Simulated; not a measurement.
# How HfN (Fm-3m) expands on warming

Aim: the lattice, expansion, heat capacity and bulk modulus of HfN as it warms.

Main program and level: unnamed code; DFT PBEsol, scalar-relativistic, plane waves, PAW; PAW set soft_1.

The database entry behind the starting cell differs from later determinations by our own check (about 0.3 % short), so it need not match the best structure at ambient conditions.

## (1) Set-up

Symmetry: Fm-3m, No. 225, cubic system. Conventional cell: a = 4.512 Å, b = 4.512 Å, c = 4.512 Å, α = 90.00°, β = 90.00°, γ = 90.00°. Nearest to Hf lie 6 N at 2.26 Å. Nearest to N lie 6 Hf at 2.26 Å. Farther neighbours and most contacts between anions are not listed.

## (2) Probe on a coarse mesh

Before spending time, one coarse run tells the gap and the pressure of the starting cell.

input.yaml reads:

```yaml
crystal:
  lattice:
    - [0.0, 2.256, 2.256]
    - [2.256, 0.0, 2.256]
    - [2.256, 2.256, 0.0]
  atoms:
    - { symbol: Hf, position: [0.0, 0.0, 0.0] }
    - { symbol: "N", position: [0.5, 0.5, 0.5] }
kpoints:
  mp_grid: { grid: [8, 8, 8] }
hamiltonian:
  xc: pbesol
  pseudopotentials: { kind: paw, paw: { folder: soft_1 }, xc_functional: pbe }
scf:
  occupations: { method: gaussian, width: 0.1 }
  lower_state_search: "off"
output:
  forces: true
  stress: true
  eigenvalues: true
```

Started as:

```console
> dft run input.yaml --threads 8 --pin off --max-ram 16384MiB --backend cpu --events-out ev --progress --plain --runs-dir out
```

Numbers of over 12 decimals in the logs are rounded to 6 here.

The log of the run:

```text
Engine: dft, aarch64-unknown-linux-gnu
Pseudopotentials: kind: paw
Pseudopotential: Hf, paw, valence charge 26, recommended cutoff 420 eV (normal), soft_1/Hf.paw
Pseudopotential: N, paw, valence charge 5, recommended cutoff 420 eV (normal), soft_1/N.paw
Functional definition: PBEsol
  exchange = pbesol_x
  correlation = pbesol_c
Crystal: 2 atoms, lattice volume = 22.964 Å³
Basis set: ecut = 420 eV, 459 PW (Γ), exchange–correlation on 48×48×48 points (8 copies of the dense FFT grid, shifted against one another)
Bands: 20, of which v1, the nominal top of the filled ones, is band 16 counted from 1 (15 counted from 0)
Symmetry: 48 space group operations
Space group: Fm-3m (ITA 225), of the structure as read, at distance tolerance 2.8e-5 Å
k-points: 29 of 512
Non-local potential: Hf, projectors of the file, l = 0: 3, l = 1: 2, l = 2: 2, l = 3: 3
Non-local potential: N, projectors of the file, l = 0: 2, l = 1: 2, l = 2: 1
PAW form: soft (Blöchl's): semilocal exchange-correlation on the pseudo side does not see the compensation charge
PAW frozen core: Hf, regenerated for the run's functional, and the local potential with it (the file was generated under x = pbe(κ = 0.804, μ = 0.219515), c = pbe(β = 0.066725))
PAW frozen core: N, regenerated for the run's functional, and the local potential with it (the file was generated under x = pbe(κ = 0.804, μ = 0.219515), c = pbe(β = 0.066725))
PAW one-centre angular grid: Hf, 590 points (default); XC on 64 Gauss nodes
PAW one-centre angular grid: N, 110 points (default); XC on 64 Gauss nodes
Initial density: superposition of atomic densities (chi_scale 0.1, normalization cell, long waves kept (reshape's long-wave potential 0.00 eV rms))
Initial wavefunctions: pseudopotential atomic-orbital guess
Functional: x = pbesol(κ = 0.804, μ = 0.123457), c = pbesol(β = 0.046)
SCF iter   1: F=—  HF=-15981.033738 eV  |F-HF|=—  |Δ(HF+E_count)|=         —  Δρ=4.65e-2  dr2=2.54e-1  ethr=3.10e-3  ⟨swp⟩=5.0  Hψ=2528  notcnv=0
preconditioner: auto → Kerker (q_TF=auto, 2.868 Å⁻¹)  [metal: Δε(μ)=0.058 eV  Ē_g=19.062 eV  σ=0.100 eV  W_gap=0.31  n_scr=14 (ndim 8)  ℏωp=41.7 eV  f_vac=0.000  D(μ)=0.74/eV (n_scr^D=8)]
SCF iter   2: F=—  HF=-15981.015121 eV  |F-HF|=—  |Δ(HF+E_count)|=   1.86e-2  Δρ=2.85e-2  dr2=7.92e-2  ethr=8.21e-4  ⟨swp⟩=1.9  Hψ=867  notcnv=0  defer=6
SCF iter   3: F=—  HF=-15981.007609 eV  |F-HF|=—  |Δ(HF+E_count)|=   7.51e-3  Δρ=5.67e-3  dr2=7.35e-3  ethr=2.55e-4  ⟨swp⟩=1.4  Hψ=586  notcnv=0  defer=6
SCF iter   4: F=—  HF=-15981.006347 eV  |F-HF|=—  |Δ(HF+E_count)|=   1.26e-3  Δρ=1.46e-3  dr2=2.68e-4  ethr=2.37e-5  ⟨swp⟩=2.0  Hψ=686  notcnv=0  defer=6
SCF iter   5: F=—  HF=-15981.006536 eV  |F-HF|=—  |Δ(HF+E_count)|=   1.88e-4  Δρ=9.11e-4  dr2=1.17e-4  ethr=8.65e-7  ⟨swp⟩=2.5  Hψ=1115  notcnv=0  defer=6
SCF iter   6: F=—  HF=-15981.006369 eV  |F-HF|=—  |Δ(HF+E_count)|=   1.66e-4  Δρ=1.63e-4  dr2=4.01e-6  ethr=3.77e-7  ⟨swp⟩=2.8  Hψ=1080  notcnv=0  defer=6
SCF iter   7: F=—  HF=-15981.006381 eV  |F-HF|=—  |Δ(HF+E_count)|=   1.10e-5  Δρ=3.83e-5  dr2=2.69e-7  ethr=1.29e-8  ⟨swp⟩=2.8  Hψ=989  notcnv=0  defer=6
SCF iter   8: F=-15981.006381 eV  HF=-15981.006381 eV  |F-HF|=1.53e-8  |Δ(HF+E_count)|=   3.42e-9  Δρ=9.93e-6  dr2=2.06e-8  ethr=3.23e-10  ⟨swp⟩=8.1  Hψ=2994  notcnv=0
SCF 1 converged in 8 iterations: F = -15981.006381 eV  dr2 = 2.06e-8
  greatest PAW one-centre occupation: 0.998 electrons in one spin orbital (limit 2), on the Hf atom at site 0 (counted from 0), in its partial waves of l = 0
SCF converged after 8 iterations
Free energy (F): -15981.006381 eV
Harris-Foulkes:  -15981.006381 eV  (|F-HF|=1.53e-8)
Internal energy: -15981.002027 eV  (E = F + TS)
E sigma→0 (E₀):  -15981.004204 eV
Entropy (-TS):   -0.004354 eV (-2.177 meV/atom)
Fermi energy:    22.082512 eV
--- Per-component energies (eV) ---
  E_band       = 128.149199
  E_kinetic    = 539.046638
  E_local      = -5938.080716  (includes V_loc(G=0)·N_el)
  E_nonlocal   = 102.906627
  E_hartree    = 2920.230448
  E_xc         = -324.864648
  E_vxc        = -331.590521  (∫ρ·V_xc dr)
  E_paw        = -7700.829743  (= ΣΔE_a)
  E_vpaw       = -84.588501  (= ΣTr[D̂ρ^β])
  E_aug_tail   = 0.000790  (compensation charges beyond the density's cutoff)
  E_ewald      = -5580.690577
  E_core_change = 1.279155  (= ΣΔE_core)
  E_smearing   = -0.004354  (= −TS)
  E_closure    = 0.000000  (closes the sum)
  Σ components = -15981.006381   (vs F -15981.006381, Δ=0.00e0)
--- Forces (eV/Å), atoms counted from 1 ---
  atom   1  Hf    -0.00000000     0.00000000     0.00000000
  atom   2  N      0.00000000    -0.00000000     0.00000000
  max |Σ_I F_I| component: 1.28e-29 eV/Å
--- Stress (GPa, compression-positive) ---
       -1.647698       0.000000       0.000000
        0.000000      -1.647698      -0.000000
        0.000000      -0.000000      -1.647698
  P = ⅓ Tr σ = -1.6477 GPa (-16.477 kbar)
--- Band table (eV; the first three rows and the last of 29) ---
  k-point 0: bands = [... 12 lower, 19.2042, 19.2042, 19.2042, 21.6930, 21.6930, 21.6930, 23.9058, 24.0196]
  k-point 1: bands = [... 12 lower, 17.8511, 18.3769, 18.3769, 22.0352, 22.1962, 22.1962, 24.9448, 25.1450]
  k-point 2: bands = [... 12 lower, 15.7094, 17.0984, 17.0984, 22.6691, 23.4079, 23.4079, 26.7589, 27.4283]
  k-point 28: bands = [... 12 lower, 15.9544, 16.6136, 16.6136, 23.2309, 23.2309, 27.6571, 27.6672, 28.2464]
```

Wall time 0.43 s (8 threads of Arm Neoverse V2, shared host); peak memory 0.29 GiB; 1.4 s of CPU time.

In the SCF lines HF is the Harris–Foulkes energy and dr2 the Hartree energy of the density residual, in eV; the loop may stop once dr2 is under the threshold and the program's other checks hold. Hψ counts applications of the Hamiltonian.

This run has no spin polarisation although its electron count is odd.

This step gave:

```
pressure          : -1.648 GPa
volume per atom   : 11.48 Å³/atom
gap on the k-mesh : 0 eV
```

The start is under -1.6 GPa at this level and looks like a metal on this mesh.

## (3) Relaxation

Phonons are second derivatives about a minimum, so cell and atoms are relaxed first, inside the symmetry of the start.

input.yaml, as its differences from that of step 2:

```diff
@@ -9,3 +9,3 @@
 kpoints:
-  mp_grid: { grid: [8, 8, 8] }
+  mp_grid: { grid: [16, 16, 16] }
 hamiltonian:
@@ -20 +20,10 @@
   eigenvalues: true
+  write_density: true
+  write_potential: true
+  elf: true
+  volumetric_format: npy
+relax:
+  adjacent_minimum: "off"
+  f_tol: 0.005
+  max_steps: 80
+  cell: { stress_tol: 0.05 }
```

The log of the run:

```text
[...]
Crystal: 2 atoms, lattice volume = 22.964 Å³
Basis set: ecut = 420 eV, 459 PW (Γ), exchange–correlation on 48×48×48 points (8 copies of the dense FFT grid, shifted against one another)
Bands: 20, of which v1, the nominal top of the filled ones, is band 16 counted from 1 (15 counted from 0)
Symmetry: 48 space group operations
[...]
k-points: 145 of 4096
[...]
SCF iter   1: F=—  HF=-15981.049298 eV  |F-HF|=—  |Δ(HF+E_count)|=         —  Δρ=4.63e-2  dr2=2.47e-1  ethr=3.10e-3  ⟨swp⟩=5.0  Hψ=12623  notcnv=0
[...]
SCF iter   8: F=-15981.023566 eV  HF=-15981.023566 eV  |F-HF|=1.74e-8  |Δ(HF+E_count)|=   3.46e-9  Δρ=1.07e-5  dr2=2.39e-8  ethr=3.23e-10  ⟨swp⟩=11.8  Hψ=23755  notcnv=0
SCF 1 converged in 8 iterations: F = -15981.023566 eV  dr2 = 2.39e-8
  Residual-converged pass: ⟨swp⟩=1.0  Hψ=3487  notcnv=0  max |occ|·‖R‖ = 7.1e-9 eV (tolerance 1.0e-8 eV)  dr2=2.39e-8  dr2_onsite=9.42e-9  max |Δocc| = 2.3e-10
[...]
relax step   1: F+E_penalty+E_count = -15981.02356600 eV  Δ(F+E_penalty+E_count) = +0.000e0 eV  max|allowed force component| = 4.273e-30 eV/Å  Δτ_max = 0.0000 Å  P = -1.914 GPa  Ω = 22.964 Å³  (8 SCF iters, dr2 threshold 1.00e-7 eV, accepted)
Crystal: 2 atoms, lattice volume = 22.729 Å³
[...]
iter 1 solved again at ethr=1.43e-6 eV; its pass at ethr=3.10e-3 eV (dr2=4.44e-4 eV) is discarded
[...]
SCF iter   5: F=-15981.024778 eV  HF=-15981.024778 eV  |F-HF|=3.13e-8  |Δ(HF+E_count)|=   2.12e-6  Δρ=2.42e-5  dr2=1.07e-7  ethr=6.45e-10  ⟨swp⟩=9.0  Hψ=24514  notcnv=0
SCF 2 converged in 5 iterations: F = -15981.024778 eV  dr2 = 1.07e-7
[...]
relax step   2: F+E_penalty+E_count = -15981.02477767 eV  Δ(F+E_penalty+E_count) = -1.212e-3 eV  max|allowed force component| = 5.982e-30 eV/Å  Δτ_max = 0.0000 Å  P = +1.023 GPa  Ω = 22.729 Å³  energy of the carried Pulay correction = +5.382e-4 eV  (5 SCF iters, dr2 threshold 2.00e-7 eV, accepted)
Crystal: 2 atoms, lattice volume = 22.810 Å³
[...]
SCF iter   5: F=-15981.024848 eV  HF=-15981.024848 eV  |F-HF|=5.77e-9  |Δ(HF+E_count)|=   2.06e-7  Δρ=7.80e-6  dr2=1.38e-8  ethr=6.45e-10  ⟨swp⟩=9.6  Hψ=20417  notcnv=0
SCF 3 converged in 5 iterations: F = -15981.024848 eV  dr2 = 1.38e-8
relax step   3: F+E_penalty+E_count = -15981.02484766 eV  Δ(F+E_penalty+E_count) = -6.999e-5 eV  max|allowed force component| = 7.231e-30 eV/Å  Δτ_max = 0.0000 Å  P = -0.010 GPa  Ω = 22.810 Å³  energy of the carried Pulay correction = +3.514e-4 eV  (5 SCF iters, dr2 threshold 2.00e-7 eV, accepted)
[...]
SCF iter   6: F=-15981.024494 eV  HF=-15981.024494 eV  |F-HF|=1.82e-12  |Δ(HF+E_count)|=  2.55e-11  Δρ=1.80e-7  dr2=4.27e-12  ethr=1.00e-12  ⟨swp⟩=6.4  Hψ=16974  notcnv=0
SCF 4 converged in 6 iterations: F = -15981.024494 eV  dr2 = 4.27e-12
relax step   4: F+E_penalty+E_count = -15981.02449368 eV  Δ(F+E_penalty+E_count) = +3.540e-4 eV  max|allowed force component| = 5.259e-30 eV/Å  Δτ_max = 0.0000 Å  P = -0.031 GPa  Ω = 22.810 Å³  stress off target by 3.13e-2 GPa  SCF on the basis re-selected at this cell (its energy is not comparable with the rows above)  (6 SCF iters)
basis re-selected at this cell: Δ(F+E_penalty+E_count) = +3.540e-4 eV, ΔP = -0.021 GPa vs the last step (what re-selecting the basis moved, of the pressure what is left beyond the Pulay correction that the steps carried, after the strain that the cell walked since its last selection, with what the two solves' SCF thresholds leave and, on support functions, any second-order correction that the steps lacked; it is no m [...]
SCF converged after 6 iterations
Free energy (F): -15981.024494 eV
[...]
Internal energy: -15981.021418 eV  (E = F + TS)
E sigma→0 (E₀):  -15981.022956 eV
Entropy (-TS):   -0.003076 eV (-1.538 meV/atom)
Fermi energy:    22.245548 eV
[...]
--- Stress (GPa, compression-positive) ---
       -0.031338      -0.000000      -0.000000
       -0.000000      -0.031338      -0.000000
       -0.000000      -0.000000      -0.031338
  P = ⅓ Tr σ = -0.0313 GPa (-0.313 kbar)
--- Band table (eV; the first three rows and the last of 145) ---
  k-point 0: bands = [... 12 lower, 19.3420, 19.3420, 19.3420, 21.8450, 21.8450, 21.8450, 24.1196, 24.1924]
  k-point 1: bands = [... 12 lower, 18.9207, 19.0892, 19.0892, 21.9741, 21.9862, 21.9862, 24.4122, 24.5091]
  k-point 2: bands = [... 12 lower, 17.9876, 18.5091, 18.5091, 22.1913, 22.3522, 22.3522, 25.1551, 25.3266]
  k-point 144: bands = [... 12 lower, 16.0752, 16.7520, 16.7520, 23.3923, 23.3923, 27.8686, 27.8897, 28.4659]
--- Relaxed structure (3 steps of the walk, 3 accepted, 1 SCFs on fresh bases) ---
  F+E_penalty+E_count = -15981.02449368 eV   max|allowed force component| = 5.259e-30 eV/Å   (the final SCF, on the basis selected at the relaxed cell)
  cell:  # Å, volume = 22.8100 Å³
    - [0, 2.250946, 2.250946]
    - [2.250946, 0, 2.250946]
    - [2.250946, 2.250946, 0]
  atoms:
    - { symbol: Hf, position: [0, 0, 0] }
    - { symbol: N, position: [0.5, 0.5, 0.5] }
```

It took 2.9 s on 8 threads; peak memory 0.39 GiB; 18 s of CPU time.

The steps of the relaxation:

| step | energy less that of the first step (eV) | largest force component (eV/Å) | pressure (GPa) | volume (Å³) |
| --- | --- | --- | --- | --- |
| 1 | 0.0000 | 0.0000 | -1.91 | 22.96 |
| 2 | -0.0012 | 0.0000 | 1.02 | 22.73 |
| 3 | -0.0013 | 0.0000 | -0.01 | 22.81 |
| 4* | -0.0009 | 0.0000 | -0.03 | 22.81 |

Relaxation steps marked * repeat the geometry before them on a plane-wave basis chosen anew for their cell, so energy and pressure can jump there.

Forces are held to the 48 operations that the run works with; a distortion that breaks them can't arise in this run.

| conventional cell, symmetrised | before | after | change |
| --- | --- | --- | --- |
| a (Å) | 4.512 | 4.502 | -0.2 % |
| b (Å) | 4.512 | 4.502 | -0.2 % |
| c (Å) | 4.512 | 4.502 | -0.2 % |
| volume (Å³/atom) | 11.48 | 11.41 | -0.7 % |

The relaxed structure:

```
Hf N
1.0
     0.00000    2.25095    2.25095
     2.25095    0.00000    2.25095
     2.25095    2.25095    0.00000
Hf N
1 1
Direct
  0.00000 0.00000 0.00000
  0.50000 0.50000 0.50000
```

Numbers from this step:

```
pressure        : -0.03134 GPa
volume per atom : 11.41 Å³/atom
```

Valence density in the ac plane of the conventional cell at fractional y = 0.000, with atoms of Hf and N within 0.2 Å of it. It is the smooth field of the valence electrons, not physical close to the nuclei.

Ten steps, logarithmic in the rise over the least value, from '_' (0 e/Å³) to '@' (50 e/Å³), each cell a mean:
```
@@##--....::====--::__..++%%
**==..____..::--::..__..--++
::..________......______....
..__________....____________
::..______..--==::..____..::
----..__..==##%%**::__..::--
==--::..::**@@@@%%==....--==
==--::__..++%%@@##--....::==
--::..__..--++**==..____..::
....______....::..________..
..____________..__________..
==::..____..::::..______..--
%%**::__..::------..__..==##
@@%%==....--====--::..::**@@
```
Columns run along a (4.5 Å), rows up along c (4.5 Å), edges of the conventional cell, whose origin can differ from the input's. Atoms in or near the plane, at fractional coordinates: Hf at (0.00, 0.00), Hf at (0.50, 0.50), N at (0.50, 0.00), N at (0.00, 0.50).

Electrostatic potential energy in the ac plane of the conventional cell at fractional y = 0.000, with atoms of Hf and N within 0.2 Å of it. With pseudopotentials it is smooth inside the atoms' cores, unlike the true potential.

Ten even steps from '0' (-29 eV) to '9' (20 eV), each cell a mean:
```
53479500289634
33689854799743
56899999999976
89999877899999
79998644579998
14996334358972
01785356447940
02896345347950
47997433368985
99999765689999
78999998999987
45799987999864
43589721499633
64479400178535
```
Columns run along a (4.5 Å; values clipped at the 3rd and 97th percentile), rows up along c (4.5 Å), edges of the conventional cell, whose origin can differ from the input's. Atoms in or near the plane, at fractional coordinates: Hf at (0.00, 0.00), Hf at (0.50, 0.50), N at (0.50, 0.00), N at (0.00, 0.50).

ELF in the ac plane of the conventional cell at fractional y = 0.000, with atoms of Hf and N within 0.2 Å of it. It is the smooth field of the valence electrons, not physical close to the nuclei.

Ten even steps from '_' (0.13) to '@' (0.85), each cell a mean:
```
@@@@++__++%%++--##%%::::%%@@
%%##--__==%%%%%%@@##....++%%
--..____::==++++++--____..::
::....________..________..::
%%##++..__--++**==..__--##%%
**%%##....##@@@@%%==__++@@##
__**%%::--%%@@@@@@**..++%%--
--##%%::::%%@@@@@@++__++%%++
%%@@##....++%%%%##--__==%%%%
++++--____..::--..____::==++
..________..::::....________
**==..__--##%%%%##++..__--++
@@%%==__++@@##**%%##....##@@
@@@@**..++%%--__**%%::--%%@@
```
Columns run along a (4.5 Å), rows up along c (4.5 Å), edges of the conventional cell, whose origin can differ from the input's. Atoms in or near the plane, at fractional coordinates: Hf at (0.00, 0.00), Hf at (0.50, 0.50), N at (0.50, 0.00), N at (0.00, 0.50).

The relaxation ends with a pressure of -0.03 GPa.

[end of part 1 of 3]

[Logs are printed without paths, hosts, clocks, repeated set-up lines and the standing remarks that a program may print on its own settings, such as how far it seeks lower states.]

[Hosts, paths, dates, database ids (printed as entryN), source tags and the programs' standing remarks are cut or masked in the printed files.]

[A step with changed settings may run another functional than the one named; its input shows which.]
